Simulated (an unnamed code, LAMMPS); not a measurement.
# Glassy 56SiO2-11K2O-15CaO-11ZnO-7TiO2 (mol %) (74 atoms) in motion, part 2 of 3

Aim: follow glassy 56SiO2-11K2O-15CaO-11ZnO-7TiO2 (mol %) (74 atoms) for a short time with forces from DFT, then look at structure and electrons in the last frame.

unnamed code; Kohn-Sham DFT, PBE, PAW (set soft_2), plane waves.

The cell: 15 Si, 6 K, 4 Ca, 3 Zn, 2 Ti and 44 O. The quench rate of 20 K/ps is orders of magnitude faster than experiment. The network of bonds at the start is that of the classical potential that made the cell. Sampling is at Γ alone, for a cell whose shortest periodic width is 10 Å.

So far. Step 3 (Dynamics at 300 K): Over the second half of 291 fs the temperature averages 339 K, falling from about 379 to 331 K (means over the first and last quarter of that half). The conserved energy stays within 0.18 meV/atom, peak to peak. From first frame to last K has the largest mean square displacement, 0.23 Å² at the end; the farthest move is 0.82 Å. The count of bonds goes from 156 in the first frame to 158 in the last, by one set of cutoffs: 6 pairs passed out of them and 8 came within.

## 4. Local order late in the run

The g(r) is a mean over the second half; what follows it is taken at the last frame.

Density 2.83 g/cm³, 14.37 Å³ an atom.

Mean of 14 frames. g(r), total and by pair (bins of 0.2 Å):

| r (Å) | total | O-O | O-Si | O-K | O-Ca | O-Zn | O-Ti |
| --- | --- | --- | --- | --- | --- | --- | --- |
| 1.50 | 0.57 | 0.00 | 2.37 | 0.00 | 0.00 | 0.00 | 0.00 |
| 1.70 | 2.95 | 0.00 | 11.86 | 0.00 | 0.00 | 0.00 | 2.66 |
| 1.90 | 0.56 | 0.00 | 0.00 | 0.00 | 0.00 | 5.77 | 8.69 |
| 2.10 | 0.25 | 0.00 | 0.00 | 0.00 | 1.11 | 3.10 | 0.90 |
| 2.30 | 0.33 | 0.00 | 0.00 | 0.00 | 5.08 | 0.14 | 0.00 |
| 2.50 | 0.63 | 1.15 | 0.00 | 1.06 | 1.76 | 0.25 | 0.00 |
| 2.70 | 1.82 | 4.24 | 0.00 | 2.02 | 1.23 | 0.88 | 0.00 |
| 2.90 | 0.90 | 1.22 | 0.00 | 2.93 | 0.65 | 0.19 | 0.20 |
| 3.10 | 0.86 | 0.76 | 0.08 | 1.75 | 0.26 | 0.24 | 0.18 |
| 3.30 | 0.91 | 0.79 | 0.57 | 1.20 | 0.36 | 0.49 | 0.13 |
| 3.50 | 0.99 | 0.72 | 1.05 | 0.87 | 0.57 | 0.43 | 0.52 |
| 3.70 | 1.01 | 0.77 | 1.34 | 0.82 | 0.52 | 1.13 | 1.04 |
| 3.90 | 1.02 | 0.79 | 1.54 | 0.62 | 0.63 | 1.52 | 0.81 |
| 4.10 | 1.06 | 0.75 | 1.77 | 0.81 | 1.28 | 1.03 | 1.26 |
| 4.30 | 1.04 | 0.74 | 1.67 | 0.89 | 0.84 | 1.19 | 2.17 |
| 4.50 | 0.99 | 0.90 | 0.91 | 0.99 | 1.29 | 1.32 | 2.20 |
| 4.70 | 1.05 | 0.96 | 1.04 | 1.20 | 1.64 | 1.40 | 1.34 |
| 4.90 | 1.09 | 1.25 | 0.63 | 1.83 | 1.19 | 1.13 | 0.44 |

Bonds by pair of elements; cutoffs follow the first minimum of g(r), held within bounds set by covalent radii, and pairs that aren't listed don't count as bonded:

| pair A-B | cutoff (Å) | bonds | mean length (Å) | spread (Å) | shortest (Å) | B about A | A about B |
| --- | --- | --- | --- | --- | --- | --- | --- |
| O-Si | 2.12 | 60 | 1.65 | 0.051 | 1.56 | 1.36 | 4 |
| O-K | 3.58 | 54 | 3.00 | 0.276 | 2.51 | 1.23 | 9 |
| O-Ca | 3.08 | 24 | 2.44 | 0.244 | 2.10 | 0.545 | 6 |
| O-Zn | 2.38 | 11 | 1.96 | 0.098 | 1.85 | 0.25 | 3.67 |
| O-Ti | 2.64 | 9 | 1.89 | 0.077 | 1.72 | 0.205 | 4.5 |

How many atoms have how many bonded neighbours:

| element | mean | 2 | 3 | 4 | 5 | 6 | 7 | 8 | 9 | 10 |
| --- | --- | --- | --- | --- | --- | --- | --- | --- | --- | --- |
| Ca | 6 | 0 | 0 | 0 | 1 | 2 | 1 | 0 | 0 | 0 |
| K | 9 | 0 | 0 | 0 | 0 | 0 | 1 | 1 | 1 | 3 |
| O | 3.59 | 2 | 18 | 20 | 4 | 0 | 0 | 0 | 0 | 0 |
| Si | 4 | 0 | 0 | 15 | 0 | 0 | 0 | 0 | 0 | 0 |
| Ti | 4.5 | 0 | 0 | 1 | 1 | 0 | 0 | 0 | 0 | 0 |
| Zn | 3.67 | 0 | 1 | 2 | 0 | 0 | 0 | 0 | 0 | 0 |

Bond angles, per cent of each kind in bins of 5°:

| angle (°) | O-Si-O | K-O-Si | O-Ca-O | Ca-O-K |
| --- | --- | --- | --- | --- |
| 55–60 | 0.0 | 0.0 | 9.8 | 0.0 |
| 60–65 | 0.0 | 0.0 | 0.0 | 0.0 |
| 65–70 | 0.0 | 1.5 | 3.3 | 0.0 |
| 70–75 | 0.0 | 1.5 | 3.3 | 0.0 |
| 75–80 | 0.0 | 10.1 | 9.8 | 22.2 |
| 80–85 | 0.0 | 8.7 | 9.8 | 11.1 |
| 85–90 | 0.0 | 7.2 | 11.5 | 14.8 |
| 90–95 | 0.0 | 14.5 | 3.3 | 11.1 |
| 95–100 | 2.2 | 10.1 | 8.2 | 3.7 |
| 100–105 | 17.8 | 10.1 | 3.3 | 3.7 |
| 105–110 | 40.0 | 4.3 | 1.6 | 3.7 |
| 110–115 | 24.4 | 8.7 | 6.6 | 0.0 |
| 115–120 | 12.2 | 1.5 | 3.3 | 3.7 |
| 120–125 | 2.2 | 8.7 | 1.6 | 7.4 |
| 125–130 | 1.1 | 2.9 | 0.0 | 7.4 |
| 130–135 | 0.0 | 1.5 | 4.9 | 0.0 |
| 135–140 | 0.0 | 2.9 | 3.3 | 0.0 |
| 140–145 | 0.0 | 5.8 | 3.3 | 3.7 |
| 145–150 | 0.0 | 0.0 | 4.9 | 0.0 |
| 150–155 | 0.0 | 0.0 | 1.6 | 0.0 |
| 155–160 | 0.0 | 0.0 | 3.3 | 0.0 |
| 160–165 | 0.0 | 0.0 | 1.6 | 0.0 |
| 165–170 | 0.0 | 0.0 | 1.6 | 3.7 |
| 170–175 | 0.0 | 0.0 | 0.0 | 3.7 |

Bond angles (no mean is given where the spread exceeds 20°):

| angle | count | mean (°) | spread (°) |
| --- | --- | --- | --- |
| O-Si-O | 90 | 109 | 5.5 |
| K-O-Si | 69 | 102 | 19.4 |
| O-Ca-O | 61 | - | - |
| Ca-O-K | 27 | - | - |

Oxygen atoms by the number of network formers (Si, P, Ge, B, Al, As, Ga) bound to them:

| network formers bound to O | O atoms | per cent |
| --- | --- | --- |
| 0 | 3 | 6.8 |
| 1 | 22 | 50 |
| 2 | 19 | 43.2 |

Network units: each former by its oxygen neighbours and how many of them bridge to another former:

| former | O neighbours | bridging O | atoms |
| --- | --- | --- | --- |
| Si | 4 | 1 | 2 |
| Si | 4 | 2 | 5 |
| Si | 4 | 3 | 6 |
| Si | 4 | 4 | 2 |

Bond length by coordination (bonds to H left out):

| element | coordination | atoms | mean bond length (Å) |
| --- | --- | --- | --- |
| Ca | 5 | 1 | 2.43 |
| Ca | 6 | 2 | 2.39 |
| Ca | 7 | 1 | 2.54 |
| K | 7 | 1 | 3.00 |
| K | 8 | 1 | 2.94 |
| K | 9 | 1 | 2.95 |
| K | 10 | 3 | 3.04 |
| O | 2 | 2 | 1.66 |
| O | 3 | 18 | 2.13 |
| O | 4 | 20 | 2.33 |
| O | 5 | 4 | 2.51 |
| Ti | 4 | 1 | 1.83 |
| Ti | 5 | 1 | 1.94 |
| Zn | 3 | 1 | 1.96 |
| Zn | 4 | 2 | 1.96 |

Rings of the network by King's shortest-path rule, up to 12 atoms, one path for each pair of neighbours; H, halogens, alkali and alkaline-earth atoms are left out, and the last column divides by all other atoms, bonded or not:

| ring size (atoms) | rings | per network atom |
| --- | --- | --- |
| 8 | 4 | 0.062 |
| 10 | 3 | 0.047 |
| 12 | 6 | 0.094 |

For some of the pairs, g(r) has its first main peak near 2.7 Å (O-O), 1.6 Å (O-Si), 2.8 Å (O-K), 2.3 Å (O-Ca), 1.9 Å (O-Zn) and 1.9 Å (O-Ti). By these cutoffs 50 % of Ca atoms have 6, 50 % of K atoms have 10, 45 % of O atoms have 4 and all Si atoms have 4 bonded neighbours. The O-Si-O angle averages 109° with a spread of 6°. Counting bonds to Si alone, not to Ti and Zn, 43 % of the oxygens join two of these atoms and 50 % one; 7 % join none. The commonest Si unit has 4 oxygens, 3 of them shared with other formers (6 of 15 atoms). Rings of 12 atoms are the most common (46 % of those counted); sizes run from 8 to 12, where the search stops.

## 5. Single point at the last frame

The last frame is solved once more, with the analyses that the dynamics left out.

Input file input.yaml:

```yaml
crystal:
  lattice:
    - [10.20688, 0.0, 0.0]
    - [0.0, 10.20688, 0.0]
    - [0.0, 0.0, 10.20688]
  atoms:
    - { symbol: Si, position: [0.43494, 0.72538, 0.35291] }
    - { symbol: Si, position: [0.15049, 0.66155, 0.32875] }
    - { symbol: Si, position: [0.46962, 0.1258, 0.49412] }
    - { symbol: Si, position: [0.98651, 0.11665, 0.62214] }
    - { symbol: Si, position: [0.16199, 0.27123, 0.83143] }
    - { symbol: Si, position: [0.73158, 0.74402, 0.68767] }
    - { symbol: Si, position: [0.83553, 0.4794, 0.04622] }
    - { symbol: Si, position: [0.24046, 0.06621, 0.03197] }
    - { symbol: Si, position: [0.13533, 0.53841, 0.59948] }
    - { symbol: Si, position: [0.09984, 0.56926, 0.90176] }
    - { symbol: Si, position: [0.47252, 0.85868, 0.62922] }
    - { symbol: Si, position: [0.39216, 0.361, 0.67784] }
    - { symbol: Si, position: [0.57066, 0.52886, 0.86076] }
    - { symbol: Si, position: [0.87055, 0.9578, 0.86856] }
    - { symbol: Si, position: [0.60648, 0.88622, 0.15854] }
    - { symbol: K, position: [0.16248, 0.84981, 0.73] }
    - { symbol: K, position: [0.82373, 0.39957, 0.69678] }
    - { symbol: K, position: [0.11207, 0.29112, 0.36647] }
    - { symbol: K, position: [0.33472, 0.43976, 0.13075] }
    - { symbol: K, position: [0.52967, 0.05154, 0.87152] }
    - { symbol: K, position: [0.81462, 0.93426, 0.41568] }
    - { symbol: Ca, position: [0.69301, 0.21818, 0.08462] }
    - { symbol: Ca, position: [0.89457, 0.56521, 0.40884] }
    - { symbol: Ca, position: [0.96742, 0.12574, 0.09175] }
    - { symbol: Ca, position: [0.20088, 0.95543, 0.36933] }
    - { symbol: Zn, position: [0.45541, 0.16567, 0.21184] }
    - { symbol: Zn, position: [0.63168, 0.47155, 0.28347] }
    - { symbol: Zn, position: [0.9167, 0.78016, 0.13208] }
    - { symbol: Ti, position: [0.37145, 0.76082, 0.94632] }
    - { symbol: Ti, position: [0.75468, 0.22759, 0.40667] }
    - { symbol: O, position: [0.12964, 0.15873, 0.94235] }
    - { symbol: O, position: [0.45525, 0.27225, 0.56146] }
    - { symbol: O, position: [0.28992, 0.46881, 0.62079] }
    - { symbol: O, position: [0.63143, 0.84727, 0.61249] }
    - { symbol: O, position: [0.285, 0.74266, 0.28292] }
    - { symbol: O, position: [0.79652, 0.08863, 0.91574] }
    - { symbol: O, position: [0.15566, 0.41629, 0.90108] }
    - { symbol: O, position: [0.83094, 0.6831, 0.58341] }
    - { symbol: O, position: [0.56468, 0.31714, 0.21072] }
    - { symbol: O, position: [0.42072, 0.00707, 0.60238] }
    - { symbol: O, position: [0.61832, 0.11693, 0.44653] }
    - { symbol: O, position: [0.20213, 0.66663, 0.96688] }
    - { symbol: O, position: [0.36068, 0.17004, 0.04877] }
    - { symbol: O, position: [0.77585, 0.83405, 0.81761] }
    - { symbol: O, position: [0.16554, 0.04996, 0.17224] }
    - { symbol: O, position: [0.15019, 0.67078, 0.50372] }
    - { symbol: O, position: [0.69914, 0.4687, 0.95077] }
    - { symbol: O, position: [0.83234, 0.1615, 0.27206] }
    - { symbol: O, position: [0.49557, 0.58531, 0.32214] }
    - { symbol: O, position: [0.89512, 0.33411, 0.05512] }
    - { symbol: O, position: [0.08615, 0.05162, 0.51722] }
    - { symbol: O, position: [0.97084, 0.90415, 0.99139] }
    - { symbol: O, position: [0.63669, 0.62936, 0.75611] }
    - { symbol: O, position: [0.75082, 0.40866, 0.4296] }
    - { symbol: O, position: [0.51663, 0.8474, 0.30309] }
    - { symbol: O, position: [0.86176, 0.16961, 0.54613] }
    - { symbol: O, position: [0.75388, 0.85102, 0.17985] }
    - { symbol: O, position: [0.8002, 0.55025, 0.17808] }
    - { symbol: O, position: [0.29202, 0.93175, 0.95831] }
    - { symbol: O, position: [0.94936, 0.57717, 0.97159] }
    - { symbol: O, position: [0.46211, 0.58773, 0.95344] }
    - { symbol: O, position: [0.13532, 0.51639, 0.2703] }
    - { symbol: O, position: [0.51744, 0.40859, 0.76844] }
    - { symbol: O, position: [0.02574, 0.44612, 0.53749] }
    - { symbol: O, position: [0.50721, 0.81709, 0.05728] }
    - { symbol: O, position: [0.37528, 0.12263, 0.36857] }
    - { symbol: O, position: [0.58989, 0.03995, 0.13766] }
    - { symbol: O, position: [0.40595, 0.77134, 0.50909] }
    - { symbol: O, position: [0.02741, 0.76119, 0.29535] }
    - { symbol: O, position: [0.08608, 0.59964, 0.73967] }
    - { symbol: O, position: [0.30564, 0.25554, 0.75935] }
    - { symbol: O, position: [0.42388, 0.7941, 0.77129] }
    - { symbol: O, position: [0.95293, 0.00735, 0.73965] }
    - { symbol: O, position: [0.0508, 0.24574, 0.7124] }
kpoints:
  mp_grid: { grid: [1, 1, 1] }
hamiltonian:
  xc: pbe
scf:
  occupations: { method: gaussian, width: 0.05 }
output:
  forces: true
  stress: true
  populations: true
  dos:
    method: { smearing: { sigma: 0.1 } }
    de: 0.1
    projected: { site_lists: { Ca: [Ca], K: [K], O: [O], Si: [Si], Ti: [Ti] } }
  eigenvalues: true
  write_density: true
  write_potential: true
  volumetric_format: npy
```

Command:

```
$ dft run input.yaml --threads 4 --pin off --max-ram 8192MiB --backend cpu --events-out ev --progress --plain --runs-dir out
```

Numbers of over 12 decimals in the logs are rounded to 6 here.

Output:

```text
[...]
Crystal: 74 atoms, lattice volume = 1063.357 Å³
Basis set: ecut = 420 eV, 20719 PW (Γ), exchange–correlation on 144×144×144 points (8 copies of the dense FFT grid, shifted against one another)
Bands: 313, of which v1, the nominal top of the filled ones, is band 239 counted from 1 (238 counted from 0)
Symmetry: 1 space group operations
[...]
k-points: 1
[...]
SCF iter   1: F=—  HF=-66034.231028 eV  |F-HF|=—  |Δ(HF+E_count)|=         —  Δρ=2.30e-3  dr2=6.16e-2  ethr=1.77e-3  ⟨swp⟩=6.0  Hψ=1360  notcnv=0  defer=60
[...]
SCF iter  11: F=-66034.232496 eV  HF=-66034.232496 eV  |F-HF|=6.48e-9  |Δ(HF+E_count)|=   2.02e-8  Δρ=1.25e-6  dr2=1.65e-8  ethr=2.09e-11  ⟨swp⟩=19.0  Hψ=2560  notcnv=0
SCF 1 converged in 11 iterations: F = -66034.232496 eV  dr2 = 1.65e-8
[...]
SCF converged after 11 iterations
Free energy (F): -66034.232496 eV
[...]
Internal energy: -66034.232496 eV  (E = F + TS)
E sigma→0 (E₀):  -66034.232496 eV
Fermi energy:    5.449969 eV
[...]
--- Forces (eV/Å), atoms counted from 1 ---
  atom   1  Si    -0.00746772    -0.42520966     0.62238451
  atom   2  Si    -0.24605382    -0.66877770     0.27164208
  atom   3  Si    -1.01716455     0.65922719     0.49540143
  atom   4  Si     2.03728280    -0.14078322     2.07877990
  atom   5  Si    -1.02741301    -0.30817336    -1.15776874
  atom   6  Si    -0.01822440    -0.58607104     1.06030094
  atom   7  Si     0.92614252    -0.32687208    -1.54862239
  atom   8  Si     0.88379741     0.76931325     0.77159607
  atom   9  Si     0.91471261    -0.22370991    -0.57404672
  atom  10  Si    -1.68991186    -1.03217944    -0.84161617
  atom  11  Si     0.06686530    -2.56384881    -1.26789598
  atom  12  Si     0.05990974    -0.11794846    -0.52798789
  atom  13  Si     2.47552789     0.19687784     0.30489870
  atom  14  Si    -0.00495142    -0.68815739     1.13279349
[...]
atom  73  O      0.78918458    -0.12064376    -1.50608049
  atom  74  O      0.24342581    -0.63649114     0.34287249
  max |Σ_I F_I| component: 2.74e-5 eV/Å
--- Stress (GPa, compression-positive) ---
        1.390309       0.115146      -0.860551
        0.115145       0.873565       0.114633
       -0.860550       0.114633      -0.945023
  P = ⅓ Tr σ = 0.4396 GPa (4.396 kbar)
--- Band table (eV) ---
[...]
--- Löwdin populations: 74 sites ---
  site symbol       q [e]
     0     Si      2.3208
     1     Si      2.4704
     2     Si      2.3197
[...]
73      O      6.8003
  spilling = 0.011242 (of n_electrons = 478.000000)
```

The job ended after 17 s (4 threads of Arm Neoverse V2, shared host; peak memory 1.4 GiB).

Numbers from this run:

| Quantity | Value |
| --- | --- |
| free energy | -66034.2325 eV |
| free energy per atom | -892.3545 eV/atom |
| SCF cycles | 11 |
| pressure | 0.4396 GPa |
| r.m.s. force component | 0.7827 eV/Å |
| longest force | 3.294 eV/Å |
| Fermi energy | 5.45 eV |
| gap (highest filled to lowest empty level) | 2.359 eV |
| spilling of the projection | 0.01124 |

Neighbours are counted within 2.12 Å (O-Si), 3.58 Å (O-K), 3.08 Å (O-Ca), 2.38 Å (O-Zn), 2.64 Å (O-Ti), the cutoffs taken from the dynamics.

Length of the force by element and coordination:

| element | coordination | atoms | mean length of the force (eV/Å) | spread | least | most |
| --- | --- | --- | --- | --- | --- | --- |
| Ca | all | 4 | 0.927 | 0.344 | 0.589 | 1.49 |
| Ca | 5 | 1 | 0.916 | 0 | 0.916 | 0.916 |
| Ca | 6 | 2 | 1.04 | 0.450 | 0.589 | 1.49 |
| Ca | 7 | 1 | 0.715 | 0 | 0.715 | 0.715 |
| K | all | 6 | 0.379 | 0.262 | 0.0463 | 0.797 |
| K | 7 | 1 | 0.404 | 0 | 0.404 | 0.404 |
| K | 8 | 1 | 0.231 | 0 | 0.231 | 0.231 |
| K | 9 | 1 | 0.797 | 0 | 0.797 | 0.797 |
| K | 10 | 3 | 0.280 | 0.247 | 0.0463 | 0.622 |
| O | all | 44 | 1.10 | 0.605 | 0.247 | 3.10 |
| O | 2 | 2 | 0.862 | 0.532 | 0.329 | 1.39 |
| O | 3 | 18 | 1.26 | 0.738 | 0.412 | 3.10 |
| O | 4 | 20 | 1.05 | 0.454 | 0.297 | 2.03 |
| O | 5 | 4 | 0.803 | 0.394 | 0.247 | 1.28 |
| Si | all | 15 | 1.70 | 0.830 | 0.544 | 3.29 |
| Ti | all | 2 | 1.73 | 0.224 | 1.50 | 1.95 |
| Ti | 4 | 1 | 1.95 | 0 | 1.95 | 1.95 |
| Ti | 5 | 1 | 1.50 | 0 | 1.50 | 1.50 |
| Zn | all | 3 | 0.669 | 0.0376 | 0.634 | 0.721 |
| Zn | 3 | 1 | 0.721 | 0 | 0.721 | 0.721 |
| Zn | 4 | 2 | 0.643 | 0.0091 | 0.634 | 0.652 |

Löwdin charges by element and coordination (they lack the spilled electrons, 0.073 e an atom on average):

| element | coordination | atoms | mean charge (e) | spread | least | most |
| --- | --- | --- | --- | --- | --- | --- |
| Ca | all | 4 | 1.76 | 0.0102 | 1.75 | 1.78 |
| Ca | 5 | 1 | 1.78 | 0 | 1.78 | 1.78 |
| Ca | 6 | 2 | 1.76 | 0.0033 | 1.75 | 1.76 |
| Ca | 7 | 1 | 1.76 | 0 | 1.76 | 1.76 |
| K | all | 6 | 0.845 | 0.0126 | 0.827 | 0.857 |
| K | 7 | 1 | 0.839 | 0 | 0.839 | 0.839 |
| K | 8 | 1 | 0.827 | 0 | 0.827 | 0.827 |
| K | 9 | 1 | 0.832 | 0 | 0.832 | 0.832 |
| K | 10 | 3 | 0.857 | 4.0e-4 | 0.856 | 0.857 |
| O | all | 44 | -0.882 | 0.116 | -1.28 | -0.705 |
| O | 2 | 2 | -0.793 | 0.003 | -0.796 | -0.790 |
| O | 3 | 18 | -0.841 | 0.0863 | -1.02 | -0.705 |
| O | 4 | 20 | -0.922 | 0.129 | -1.28 | -0.738 |
| O | 5 | 4 | -0.912 | 0.107 | -1.03 | -0.791 |
| Si | all | 15 | 1.66 | 0.0568 | 1.53 | 1.76 |
| Ti | all | 2 | 1.36 | 0.0821 | 1.28 | 1.44 |
| Ti | 4 | 1 | 1.28 | 0 | 1.28 | 1.28 |
| Ti | 5 | 1 | 1.44 | 0 | 1.44 | 1.44 |
| Zn | all | 3 | 1.50 | 0.0038 | 1.49 | 1.50 |
| Zn | 3 | 1 | 1.49 | 0 | 1.49 | 1.49 |
| Zn | 4 | 2 | 1.50 | 0.0039 | 1.50 | 1.50 |

[end of part 2 of 3]

[Logs are printed without paths, hosts, clocks, repeated set-up lines and the standing remarks that a program may print on its own settings, such as how far it seeks lower states.]

[Hosts, paths, dates, database ids (printed as entryN), source tags and the programs' standing remarks are cut or masked in the printed files.]
